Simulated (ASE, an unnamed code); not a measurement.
## Li-Al alloy (310) slab with Au (62 atoms): a reference run and its variants

The cell holds 62 atoms: 45 Li, 9 Al and 8 Au. Cell: a = 10.530 Å, b = 11.641 Å, c = 23.217 Å, α = 90.0°, β = 90.0°, γ = 107.5°. It derives from Li (bcc) and Al. Bcc Li (a = 3.51 Å), (310) slab of 9 repeat layers, 3 x 2 surface cells, 12 Å of vacuum; 9 atoms Al at random; 8 Au on hollow sites; displaced by a Gaussian of 0.03 Å. Regions: slab, 54 atoms (45 Li and 9 Al); Au adsorbates, 8 atoms (8 Au). Vacuum lies along c.

Geometry: as in the input.

Reference run: Kohn-Sham DFT, PBE+D3(BJ), PAW (set soft_2, large core), plane waves (unnamed code), cutoff 420 eV, k-mesh 2×2×1, cold smearing of 0.15 eV.

| Item | Value |
| --- | --- |
| r.m.s. force component | 0.2629 eV/Å |
| spacing of highest filled and lowest empty level | 0.0362 eV |
| SCF cycles | 13 |
| time | 94 s on 4 threads of Arm Neoverse V2, shared host |

**Question.** The same geometry is run again with each of these changes. How far do the results move, and how long does each run take?
- functional RPBE+D3(BJ)
- functional r2SCAN+D3(BJ) (small core, 500 eV)
- cutoff 500 eV
- small-core PAW
- support functions low
- accuracy high
- isolated slab (cell lengthened by the program)

Differences are against the plane-wave reference (Kohn-Sham DFT, PBE+D3(BJ), PAW (set soft_2, large core), plane waves), whose r.m.s. force component is 0.263 eV/Å. Energies are set beside the reference only for runs with its functional, potentials and electron count. Times are for 4 threads of Arm Neoverse V2, shared host. The reference's time includes the DOS, ELF and grids, which some other runs skip.

| run | Δ force, r.m.s. (meV/Å) | share of r.m.s. force (%) | Δ energy (meV/atom) | cycles | time | host memory (GiB) |
| --- | --- | --- | --- | --- | --- | --- |
| reference | - | - | - | 13 | 94 s | 6.1 |
| functional RPBE+D3(BJ) | 145 | 55.3 | - | 14 | 95 s | 6.1 |
| functional r2SCAN+D3(BJ) (small core, 500 eV) | 39.0 | 14.8 | - | 12 | 3.8 min | 7.2 |
| cutoff 500 eV | 0.057 | 0.0217 | -0.278 | 13 | 2 min | 5.3 |
| small-core PAW | 0.467 | 0.178 | - | 11 | 96 s | 6.5 |
| support functions low | 0.206 | 0.0783 | -0.544 | 15 | 2.6 min | 4.1 |
| accuracy high | 0.002 | 7.0e-4 | 0 | 13 | 92 s | 6.4 |
| isolated slab (cell lengthened by the program) | 6.29 | 2.39 | 3.04 | 14 | 4.3 min | 7.3 |

Among the changes of functional, dispersion, potentials or spin set against this reference that can be judged, functional RPBE+D3(BJ) moves the forces most, by 145 meV/Å r.m.s. (55 %). Left aside here: functional r2SCAN+D3(BJ) (small core, 500 eV) (39 meV/Å). Among numerical settings the force difference runs from 0.002 meV/Å (accuracy high) to 0.21 meV/Å (support functions low). At 62 atoms the run with support functions low takes roughly 1.6 times the time of plane waves (whose run also made extra analyses, so the like-for-like ratio is larger), in 15 SCF cycles against 13. Differences between support functions and plane waves include what basis error the plane-wave run still has. The slab bears a dipole and has periodic images along its normal, so a spurious field crosses the vacuum.

[Hosts, paths, dates, database ids (printed as entryN), source tags and the programs' standing remarks are cut or masked in the printed files.]
